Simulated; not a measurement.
# NaCl (001) on SrMoO3(001): work function and capacitance

Wanted: Δφ, ε and EOT of NaCl (001) on SrMoO3(001).

Method: plane-wave DFT, PBE-D3(BJ), built-in PAW.

## 1. The structure

The cell holds 15 atoms: 3 Sr, 9 O and 3 Mo. Its edges and angles: a = 3.988 Å, b = 3.988 Å, c = 27.889 Å, α = 90.0°, β = 90.0°, γ = 90.0°. Vacuum lies along c.

Structure file:

```cif
data_structure
_symmetry_space_group_name_H-M 'P 1'
_symmetry_Int_Tables_number 1
_cell_length_a 3.9881
_cell_length_b 3.9881
_cell_length_c 27.8890
_cell_angle_alpha 90.000
_cell_angle_beta 90.000
_cell_angle_gamma 90.000
_cell_volume 443.57
loop_
_atom_site_label
_atom_site_type_symbol
_atom_site_fract_x
_atom_site_fract_y
_atom_site_fract_z
_atom_site_occupancy
Sr1 Sr 0.00000 0.00000 0.32271 1
O2 O 0.50000 0.50000 0.32271 1
Mo3 Mo 0.50000 0.50000 0.39362 1
O4 O 0.00000 0.50000 0.39362 1
O5 O 0.50000 0.00000 0.39362 1
Sr6 Sr 0.00000 0.00000 0.46454 1
O7 O 0.50000 0.50000 0.46454 1
Mo8 Mo 0.50000 0.50000 0.53546 1
O9 O 0.00000 0.50000 0.53546 1
O10 O 0.50000 0.00000 0.53546 1
Sr11 Sr 0.00000 0.00000 0.60638 1
O12 O 0.50000 0.50000 0.60638 1
Mo13 Mo 0.50000 0.50000 0.67729 1
O14 O 0.00000 0.50000 0.67729 1
O15 O 0.50000 0.00000 0.67729 1
```

## 2. The bare metal

The metal alone, strained to the film's lattice, gives the work function from which the change is counted. The dipole correction removes the false field that a one-sided slab makes across the periodic vacuum, so each face gets a flat vacuum level of its own.

The input, input.yaml:

```yaml
crystal:
  lattice:
    - [3.98808225, 0.0, 0.0]
    - [0.0, 3.98808225, 0.0]
    - [0.0, 0.0, 27.8889831199]
  atoms:
    - { symbol: Sr, position: [0.0, 0.0, 0.322708073] }
    - { symbol: O, position: [0.5, 0.5, 0.322708073] }
    - { symbol: Mo, position: [0.5, 0.5, 0.3936248438] }
    - { symbol: O, position: [0.0, 0.5, 0.3936248438] }
    - { symbol: O, position: [0.5, 0.0, 0.3936248438] }
    - { symbol: Sr, position: [0.0, 0.0, 0.4645416146] }
    - { symbol: O, position: [0.5, 0.5, 0.4645416146] }
    - { symbol: Mo, position: [0.5, 0.5, 0.5354583854] }
    - { symbol: O, position: [0.0, 0.5, 0.5354583854] }
    - { symbol: O, position: [0.5, 0.0, 0.5354583854] }
    - { symbol: Sr, position: [0.0, 0.0, 0.6063751562] }
    - { symbol: O, position: [0.5, 0.5, 0.6063751562] }
    - { symbol: Mo, position: [0.5, 0.5, 0.677291927] }
    - { symbol: O, position: [0.0, 0.5, 0.677291927] }
    - { symbol: O, position: [0.5, 0.0, 0.677291927] }
kpoints:
  mp_grid: { grid: [8, 8, 1] }
hamiltonian:
  xc: pbe
  dispersion: d3bj
scf:
  occupations: { method: fermi_dirac, width: 0.1 }
  convergence: { dr2_threshold: 1.0e-09 }
efield:
  axis: 3
  dipole_correction: true
  ramp_position: 0.97
  ramp_width: 0.06
relax:
  f_tol: 0.005
  max_steps: 90
  constraints: [{ sites: [0, 1, 2, 3, 4, 5, 6] }]
output:
  write_potential: true
  write_density: true
  volumetric_format: npy
```

The run is started by

```bash
> dft run input.yaml --threads 8 --pin off --max-ram 12288MiB --backend cpu --events-out ev --progress --plain --runs-dir out
```

Numbers of over 12 decimals in the logs are rounded to 6 here.

What it wrote:

```text
Engine: dft, aarch64-unknown-linux-gnu
Pseudopotentials: kind: paw
Pseudopotential: Sr, paw, valence charge 10, recommended cutoff 420 eV (normal), Sr.paw
Pseudopotential: O, paw, valence charge 6, recommended cutoff 420 eV (normal), O.paw
Pseudopotential: Mo, paw, valence charge 14, recommended cutoff 420 eV (normal), Mo.paw
Functional definition: PBE
  parameter kappa = 0.804
  parameter beta = 0.066725
  exchange = pbe_x(kappa = kappa, mu = beta*pi^2/3)
  correlation = pbe_c(beta = beta)
Crystal: 15 atoms, lattice volume = 443.569 Å³
Basis set: ecut = 420 eV, 8693 PW (Γ), exchange–correlation on 54×54×384 points (8 copies of the dense FFT grid, shifted against one another)
Bands: 78, of which v1, the nominal top of the filled ones, is band 63 counted from 1 (62 counted from 0)
Symmetry: 8 space group operations
Space group: P4mm (ITA 99), of the structure as read, at distance tolerance 7.6e-5 Å
k-points: 15 of 64
Non-local potential: Sr, projectors of the file, l = 0: 3, l = 1: 2, l = 2: 2
Non-local potential: O, projectors of the file, l = 0: 2, l = 1: 2, l = 2: 1
Non-local potential: Mo, projectors of the file, l = 0: 3, l = 1: 2, l = 2: 2, l = 3: 1
PAW form: soft (Blöchl's): semilocal exchange-correlation on the pseudo side does not see the compensation charge
PAW one-centre angular grid: Sr, 110 points (default); XC on 64 Gauss nodes
PAW one-centre angular grid: O, 110 points (default); XC on 64 Gauss nodes
PAW one-centre angular grid: Mo, 590 points (default); XC on 64 Gauss nodes
Initial density: superposition of atomic densities (neutral atoms: chi_scale 0, normalization atom), corrected by the library's trained network
Initial wavefunctions: pseudopotential atomic-orbital guess
Functional: x = pbe(κ = 0.804, μ = 0.219515), c = pbe(β = 0.066725)
SCF iter   1: F=—  HF=-30622.035140 eV  |F-HF|=—  |Δ(HF+E_count)|=         —  Δρ=4.20e-3  dr2=2.93e-1  ethr=1.77e-3  p=-0.100 e·Å  D=-4.08e-2 V/Å  ΔV_dip=1.14 eV  dr2_dipole=1.52e-1  V_vac-E_F(+/−)=3.08/1.94 eV  ⟨swp⟩=14.1  Hψ=7262  notcnv=0  defer=2
efield: sawtooth ramp at fractional position 0.9700 (set: `efield.ramp_position`, or a place that a band, a saddle search or an elastic batch's reference lends), width 0.0600; the density the first Hamiltonian is built on has a dipole p = -0.100 e·Å; the dipole correction subtracts the counter field D = -4.08e-2 V/Å, which shifts the + side's vacuum level by +1.14 eV against the − side's; the planar-averaged density in the ramp window peaks in size at 2.6e-5 e/Å³
preconditioner: auto → LDOS  [metal: Δε(μ)=0.064 eV  Ē_g=12.214 eV  σ=0.100 eV  W_gap=0.16  n_scr=70 (ndim 8)  ℏωp=17.3 eV  f_vac=0.537  D(μ)=4.54/eV (n_scr^D=12)  β→1.0]
SCF iter   2: F=—  HF=-30622.030514 eV  |F-HF|=—  |Δ(HF+E_count)|=   4.63e-3  Δρ=3.46e-3  dr2=9.01e-2  ethr=2.32e-4  p=-0.076 e·Å  D=-3.10e-2 V/Å  ΔV_dip=0.87 eV  dr2_dipole=9.60e-3  V_vac-E_F(+/−)=2.92/2.05 eV  ⟨swp⟩=2.2  Hψ=1984  notcnv=0  defer=13
SCF iter   3: F=—  HF=-30622.022991 eV  |F-HF|=—  |Δ(HF+E_count)|=   7.52e-3  Δρ=8.50e-4  dr2=3.21e-3  ethr=7.15e-5  p=-0.073 e·Å  D=-2.97e-2 V/Å  ΔV_dip=0.83 eV  dr2_dipole=3.49e-5  V_vac-E_F(+/−)=2.89/2.06 eV  ⟨swp⟩=2.0  Hψ=1858  notcnv=0  defer=13
SCF iter   4: F=—  HF=-30622.022591 eV  |F-HF|=—  |Δ(HF+E_count)|=   4.00e-4  Δρ=1.97e-4  dr2=2.23e-4  ethr=2.55e-6  p=-0.072 e·Å  D=-2.94e-2 V/Å  ΔV_dip=0.82 eV  dr2_dipole=1.04e-4  V_vac-E_F(+/−)=2.89/2.07 eV  ⟨swp⟩=2.0  Hψ=1967  notcnv=0  defer=13
SCF iter   5: F=—  HF=-30622.022676 eV  |F-HF|=—  |Δ(HF+E_count)|=   8.51e-5  Δρ=6.19e-5  dr2=5.63e-5  ethr=1.77e-7  p=-0.070 e·Å  D=-2.86e-2 V/Å  ΔV_dip=0.80 eV  dr2_dipole=1.36e-7  V_vac-E_F(+/−)=2.88/2.08 eV  ⟨swp⟩=2.2  Hψ=1902  notcnv=0  defer=13
SCF iter   6: F=—  HF=-30622.024658 eV  |F-HF|=—  |Δ(HF+E_count)|=   1.98e-3  Δρ=2.50e-5  dr2=1.27e-5  ethr=4.47e-8  p=-0.069 e·Å  D=-2.82e-2 V/Å  ΔV_dip=0.79 eV  dr2_dipole=1.39e-6  V_vac-E_F(+/−)=2.88/2.09 eV  ⟨swp⟩=2.3  Hψ=2091  notcnv=0  defer=13
SCF iter   7: F=—  HF=-30622.024664 eV  |F-HF|=—  |Δ(HF+E_count)|=   6.49e-6  Δρ=2.60e-5  dr2=4.99e-6  ethr=1.01e-8  p=-0.068 e·Å  D=-2.78e-2 V/Å  ΔV_dip=0.77 eV  dr2_dipole=1.71e-6  V_vac-E_F(+/−)=2.88/2.10 eV  ⟨swp⟩=2.7  Hψ=1808  notcnv=0  defer=13
SCF iter   8: F=—  HF=-30622.025427 eV  |F-HF|=—  |Δ(HF+E_count)|=   7.63e-4  Δρ=1.25e-5  dr2=9.96e-7  ethr=3.96e-9  p=-0.067 e·Å  D=-2.75e-2 V/Å  ΔV_dip=0.77 eV  dr2_dipole=3.10e-7  V_vac-E_F(+/−)=2.88/2.11 eV  ⟨swp⟩=2.7  Hψ=1755  notcnv=0  defer=11
SCF iter   9: F=—  HF=-30622.025427 eV  |F-HF|=—  |Δ(HF+E_count)|=   2.84e-7  Δρ=4.75e-6  dr2=1.08e-7  ethr=7.90e-10  p=-0.067 e·Å  D=-2.74e-2 V/Å  ΔV_dip=0.76 eV  dr2_dipole=1.65e-10  V_vac-E_F(+/−)=2.88/2.11 eV  ⟨swp⟩=2.3  Hψ=1801  notcnv=0  defer=11
SCF iter  10: F=—  HF=-30622.025427 eV  |F-HF|=—  |Δ(HF+E_count)|=   1.12e-7  Δρ=1.61e-6  dr2=1.66e-8  ethr=8.54e-11  p=-0.067 e·Å  D=-2.74e-2 V/Å  ΔV_dip=0.76 eV  dr2_dipole=3.89e-10  V_vac-E_F(+/−)=2.88/2.11 eV  ⟨swp⟩=2.5  Hψ=1849  notcnv=0  defer=11
SCF iter  11: F=—  HF=-30622.025427 eV  |F-HF|=—  |Δ(HF+E_count)|=   1.14e-8  Δρ=6.24e-7  dr2=4.31e-9  ethr=1.31e-11  p=-0.067 e·Å  D=-2.74e-2 V/Å  ΔV_dip=0.76 eV  dr2_dipole=1.33e-9  V_vac-E_F(+/−)=2.88/2.11 eV  ⟨swp⟩=2.7  Hψ=1829  notcnv=0  defer=11
SCF iter  12: F=—  HF=-30622.025427 eV  |F-HF|=—  |Δ(HF+E_count)|=   2.36e-9  Δρ=2.57e-7  dr2=1.39e-9  ethr=3.42e-12  p=-0.067 e·Å  D=-2.74e-2 V/Å  ΔV_dip=0.76 eV  dr2_dipole=8.38e-10  V_vac-E_F(+/−)=2.88/2.11 eV  ⟨swp⟩=2.5  Hψ=1687  notcnv=0  defer=11
SCF iter  13: F=-30622.025427 eV  HF=-30622.025427 eV  |F-HF|=8.37e-11  |Δ(HF+E_count)|=  4.98e-10  Δρ=1.14e-7  dr2=2.03e-10  ethr=1.00e-12  p=-0.067 e·Å  D=-2.74e-2 V/Å  ΔV_dip=0.76 eV  dr2_dipole=1.05e-10  V_vac-E_F(+/−)=2.88/2.11 eV  ⟨swp⟩=9.2  Hψ=7443  notcnv=0
WARN: efield: at this solve's end the planar-averaged density reaches 1.12e-5 e/Å³ inside the ramp window [0.9341, 0.0659] (bound 1e-5 e/Å³); the window's nearer edge stands 7.16 Å from this solve's nearest atom along the axis. Its work functions, free energy, forces, stress, dipole, levels and responses can be off, and this figure does not tell by how much. A short vacuum, a low `basis.ecutwfc` or `basis.ecutrho_ratio` and negative occupations (`scf.occupations.method`) can put density there. See the manual's quickstart, § The vacuum guard
SCF 1 converged in 13 iterations: F = -30622.025427 eV  dr2 = 2.03e-10
  greatest PAW one-centre occupation: 0.998 electrons in one spin orbital (limit 2), on the Mo atom at site 7 (counted from 0), in its partial waves of l = 0
[...]
relax step   5: F+E_penalty+E_count = -30622.11962144 eV  Δ(F+E_penalty+E_count) = -1.447e-5 eV  max|allowed force component| = 1.229e-2 eV/Å  Δτ_max = 0.0024 Å  (8 SCF iters, accepted)
SCF iter   1: F=—  HF=-30622.116379 eV  |F-HF|=—  |Δ(HF+E_count)|=         —  Δρ=4.24e-5  dr2=2.01e-5  ethr=1.91e-7  p=-0.076 e·Å  D=-3.10e-2 V/Å  ΔV_dip=0.86 eV  dr2_dipole=3.94e-6  V_vac-E_F(+/−)=2.96/2.10 eV  ⟨swp⟩=2.1  Hψ=1934  notcnv=0  defer=14
efield: sawtooth ramp at fractional position 0.9700 (set: `efield.ramp_position`, or a place that a band, a saddle search or an elastic batch's reference lends), width 0.0600; the density the first Hamiltonian is built on has a dipole p = -0.076 e·Å; the dipole correction subtracts the counter field D = -3.10e-2 V/Å, which shifts the + side's vacuum level by +0.86 eV against the − side's; the planar-averaged density in the ramp window peaks in size at 1.1e-5 e/Å³
preconditioner: auto → LDOS  [metal: Δε(μ)=0.119 eV  Ē_g=12.288 eV  σ=0.100 eV  W_gap=0.28  n_scr=70 (ndim 8)  ℏωp=17.3 eV  f_vac=0.539  D(μ)=4.81/eV (n_scr^D=12)  β→1.0]
SCF iter   2: F=—  HF=-30622.118877 eV  |F-HF|=—  |Δ(HF+E_count)|=   2.50e-3  Δρ=2.99e-5  dr2=9.01e-6  ethr=1.60e-8  p=-0.076 e·Å  D=-3.11e-2 V/Å  ΔV_dip=0.87 eV  dr2_dipole=8.09e-7  V_vac-E_F(+/−)=2.96/2.10 eV  ⟨swp⟩=2.1  Hψ=2313  notcnv=0  defer=14
SCF iter   3: F=—  HF=-30622.119628 eV  |F-HF|=—  |Δ(HF+E_count)|=   7.51e-4  Δρ=7.72e-6  dr2=1.89e-7  ethr=7.15e-9  p=-0.076 e·Å  D=-3.10e-2 V/Å  ΔV_dip=0.87 eV  dr2_dipole=1.27e-9  V_vac-E_F(+/−)=2.96/2.10 eV  ⟨swp⟩=2.0  Hψ=2069  notcnv=0  defer=14
SCF iter   4: F=—  HF=-30622.119628 eV  |F-HF|=—  |Δ(HF+E_count)|=   4.51e-8  Δρ=2.90e-6  dr2=2.85e-8  ethr=1.50e-10  p=-0.076 e·Å  D=-3.10e-2 V/Å  ΔV_dip=0.87 eV  dr2_dipole=2.37e-9  V_vac-E_F(+/−)=2.96/2.10 eV  ⟨swp⟩=2.5  Hψ=2128  notcnv=0  defer=14
SCF iter   5: F=—  HF=-30622.119628 eV  |F-HF|=—  |Δ(HF+E_count)|=   1.01e-8  Δρ=1.24e-6  dr2=7.37e-9  ethr=2.26e-11  p=-0.076 e·Å  D=-3.10e-2 V/Å  ΔV_dip=0.87 eV  dr2_dipole=4.26e-10  V_vac-E_F(+/−)=2.96/2.10 eV  ⟨swp⟩=2.0  Hψ=1875  notcnv=0  defer=14
SCF iter   6: F=-30622.119628 eV  HF=-30622.119628 eV  |F-HF|=3.17e-10  |Δ(HF+E_count)|=  7.53e-10  Δρ=1.99e-7  dr2=1.46e-10  ethr=1.00e-12  p=-0.076 e·Å  D=-3.10e-2 V/Å  ΔV_dip=0.87 eV  dr2_dipole=1.78e-11  V_vac-E_F(+/−)=2.96/2.10 eV  ⟨swp⟩=7.8  Hψ=8387  notcnv=0
WARN: efield: at this solve's end the planar-averaged density reaches 1.14e-5 e/Å³ inside the ramp window [0.9341, 0.0659] (bound 1e-5 e/Å³); the window's nearer edge stands 7.16 Å from this solve's nearest atom along the axis. Its work functions, free energy, forces, stress, dipole, levels and responses can be off, and this figure does not tell by how much. A short vacuum, a low `basis.ecutwfc` or `basis.ecutrho_ratio` and negative occupations (`scf.occupations.method`) can put density there. See the manual's quickstart, § The vacuum guard
SCF 6 converged in 6 iterations: F = -30622.119628 eV  dr2 = 1.46e-10
relax step   6: F+E_penalty+E_count = -30622.11962828 eV  Δ(F+E_penalty+E_count) = -6.846e-6 eV  max|allowed force component| = 2.804e-3 eV/Å  Δτ_max = 0.0006 Å  (6 SCF iters, accepted)
NSCF: frozen V_eff on 15 k-points
the band table was solved once a step of the walk had ended and its energy, with any forces and stress, was formed, with the checks that follow a solve (6196 applications of the Hamiltonian). They found nothing against the state; the energy, forces and stress were not computed again (output.eigenvalues in the input reference)
WARN: The output density's exchange-correlation potential varies sharply where the density is thin. Do not read a vacuum level from v_tot or v_xc, or from such a field of the output density. On a cell that repeats whose density bears no net charge and no dipole along the vacuum's axis use v_es (v_loc + v_h of the components); under efield.dipole_correction with no amplitude use v_es + v_field, which holds any externa [...]
SCF converged after 6 iterations
Free energy (F): -30622.119628 eV
Harris-Foulkes:  -30622.119628 eV  (|F-HF|=3.17e-10)
Internal energy: -30621.948897 eV  (E = F + TS)
E sigma→0 (E₀):  -30622.034263 eV
Entropy (-TS):   -0.170731 eV (-11.382 meV/atom)
Fermi energy:    4.439928 eV
Dipole field:    D = -0.031038 V/Å  (p = -0.076085 e·Å, saw-weighted, corrected)
Work function:   Φ+ = 2.9626 eV   Φ− = 2.0969 eV
Levels:          The Fermi level and band energies are counted from a zero that moves with the ramp; work functions are not
Vacuum region:   at the solve's end the planar-averaged density reaches 1.14e-5 e/Å³ inside the ramp window [0.9341, 0.0659] (bound 1e-5 e/Å³)
--- Per-component energies (eV) ---
  E_band       = -1682.385551
  E_kinetic    = 3632.138509
  E_local      = -149374.088095  (includes V_loc(G=0)·N_el)
  E_nonlocal   = 1462.353783
  E_hartree    = 72743.948157
  E_xc         = -1734.481136
  E_vxc        = -2020.563171  (∫ρ·V_xc dr)
  E_paw        = -19107.594713  (= ΣΔE_a)
  E_vpaw       = -871.032161  (= ΣTr[D̂ρ^β])
  E_aug_tail   = 0.022126  (compensation charges beyond the density's cutoff)
  E_efield     = 0.001181  (sawtooth field / dipole correction)
  E_vefield    = 0.886260  (∫n·V_field dr)
  E_ewald      = 61758.861108
  E_disp       = -3.109817  (pairwise vdW)
  E_smearing   = -0.170731  (= −TS)
  E_closure    = -0.000000  (closes the sum)
  Σ components = -30622.119628   (vs F -30622.119628, Δ=0.00e0)
--- Forces (eV/Å), atoms counted from 1 ---
  atom   1  Sr     0.00000000     0.00000000     0.88365487
  atom   2  O      0.00000000     0.00000000    -0.97270889
  atom   3  Mo    -0.00000000     0.00000000    -0.22699437
  atom   4  O     -0.00000000     0.00000000    -0.02456504
  atom   5  O      0.00000000     0.00000000    -0.02456504
  atom   6  Sr     0.00000000     0.00000000     0.13581873
  atom   7  O     -0.00000000     0.00000000     0.22844025
  atom   8  Mo    -0.00000000     0.00000000     0.00280399
  atom   9  O      0.00000000     0.00000000    -0.00006456
  atom  10  O      0.00000000     0.00000000    -0.00006456
  atom  11  Sr     0.00000000     0.00000000     0.00026417
  atom  12  O      0.00000000     0.00000000    -0.00165201
  atom  13  Mo     0.00000000     0.00000000     0.00057244
  atom  14  O      0.00000000     0.00000000    -0.00049911
  atom  15  O      0.00000000     0.00000000    -0.00049911
  max |Σ_I F_I| component: 5.82e-5 eV/Å
--- Band table (eV; the first three rows and the last of 15) ---
  k-point 0: bands = [... 59 lower, 0.8954, 2.5495, 2.6598, 2.9264, 2.9264, 2.9708, 3.9786, 3.9786, ... 11 higher]
  k-point 1: bands = [... 59 lower, 0.7690, 2.9201, 3.0311, 3.1093, 3.2573, 3.4395, 3.9921, 4.0708, ... 11 higher]
  k-point 2: bands = [... 59 lower, 0.8875, 2.9746, 3.9408, 3.9430, 4.0396, 4.0846, 4.3411, 4.4922, ... 11 higher]
  k-point 14: bands = [... 59 lower, 1.6685, 5.2691, 5.2691, 5.6437, 5.6437, 5.8943, 5.9400, 6.0384, ... 11 higher]
--- Relaxed structure (6 steps of the walk, 6 accepted, 0 SCFs on fresh bases) ---
  F+E_penalty+E_count = -30622.11962828 eV   max|allowed force component| = 2.804e-3 eV/Å
  atoms:
    - { symbol: Sr, position: [0.0, 0.0, 0.322708073] }
    - { symbol: O, position: [0.5, 0.5, 0.322708073] }
    - { symbol: Mo, position: [0.5, 0.5, 0.3936248438] }
    - { symbol: O, position: [0.0, 0.5, 0.3936248438] }
    - { symbol: O, position: [0.5, 0.0, 0.3936248438] }
    - { symbol: Sr, position: [0.0, 0.0, 0.4645416146] }
    - { symbol: O, position: [0.5, 0.5, 0.4645416146] }
    - { symbol: Mo, position: [0.5, 0.5, 0.534390] }
    - { symbol: O, position: [0, 0.5, 0.534585] }
    - { symbol: O, position: [0.5, 0.0, 0.534585] }
    - { symbol: Sr, position: [0, 0.0, 0.610459] }
    - { symbol: O, position: [0.5, 0.5, 0.605379] }
    - { symbol: Mo, position: [0.5, 0.5, 0.674354] }
    - { symbol: O, position: [0, 0.5, 0.676380] }
    - { symbol: O, position: [0.5, 0.0, 0.676380] }
```

Wall time 38 s (8 threads of Arm Neoverse V2, shared host); peak memory 1.7 GiB.

This run has no spin polarisation, although Mo can carry a moment.

The steps of the relaxation:

```csv
step,energy less that of the first step (eV),largest force component (eV/Å)
1,0.0000,1.7965
2,-0.0672,0.4484
3,-0.0939,0.0582
4,-0.0942,0.0096
5,-0.0942,0.0123
6,-0.0942,0.0028
```

The run keeps the 8 symmetry operations that it works with, so distortions that break them were not tested.

The atoms that moved most (Å):

```csv
atom,dx,dy,dz,length
Sr11,0.000,0.000,0.114,0.114
Mo13,0.000,0.000,-0.082,0.082
Mo8,0.000,0.000,-0.030,0.030
O12,0.000,0.000,-0.028,0.028
O14,0.000,0.000,-0.025,0.025
O15,0.000,0.000,-0.025,0.025
O10,0.000,0.000,-0.024,0.024
O9,0.000,0.000,-0.024,0.024
```

Numbers from this step:

* energy at zero smearing: -30622.0343 eV
* work function, upper face: 2.963 eV
* work function, lower face: 2.097 eV
* dipole along the normal: -0.07608 e·Å
* step between the vacuum levels: 0.8658 eV

Running mean over 3.956 and then 2.82 Å of the planar mean; the ramp of the sawtooth is left out. Electron's electrostatic potential energy less the Fermi level against z:

```csv
z (Å),electron's electrostatic potential energy less the Fermi level (eV)
3.5,2.05
4.0,2.01
4.5,1.94
5.0,1.80
5.5,1.48
6.0,0.767
6.5,-0.232
7.0,-1.34
7.5,-2.63
8.0,-4.21
8.5,-5.78
9.0,-7.03
9.5,-8.06
10.0,-8.97
10.5,-9.59
11.0,-9.84
11.5,-9.91
12.0,-9.95
12.5,-9.95
13.0,-9.92
13.5,-9.85
14.0,-9.76
14.5,-9.70
15.0,-9.67
15.5,-9.68
16.0,-9.70
16.5,-9.72
17.0,-9.64
17.5,-9.28
18.0,-8.49
18.5,-7.38
19.0,-6.11
19.5,-4.57
20.0,-2.75
20.5,-1.04
21.0,0.286
21.5,1.39
22.0,2.27
22.5,2.78
23.0,2.92
23.5,2.95
24.0,2.96
24.5,2.96
```

The relaxation took 6 steps and lowered the energy by 0.094 eV; the largest force on the free atoms ends at 0.0028 eV/Å.

The work function of the upper face is 2.96 eV.

(Part 1 of 6 ends here.)

[Logs are printed without paths, hosts, clocks, repeated set-up lines and the standing remarks that a program may print on its own settings, such as how far it seeks lower states.]

[Hosts, paths, dates, database ids (printed as entryN), source tags and the programs' standing remarks are cut or masked in the printed files.]

[Maps of the electrostatic potential energy from the program leave out the sawtooth potential of an applied field or a dipole correction, so their vacuum need not be flat; planar profiles and work functions include it.]
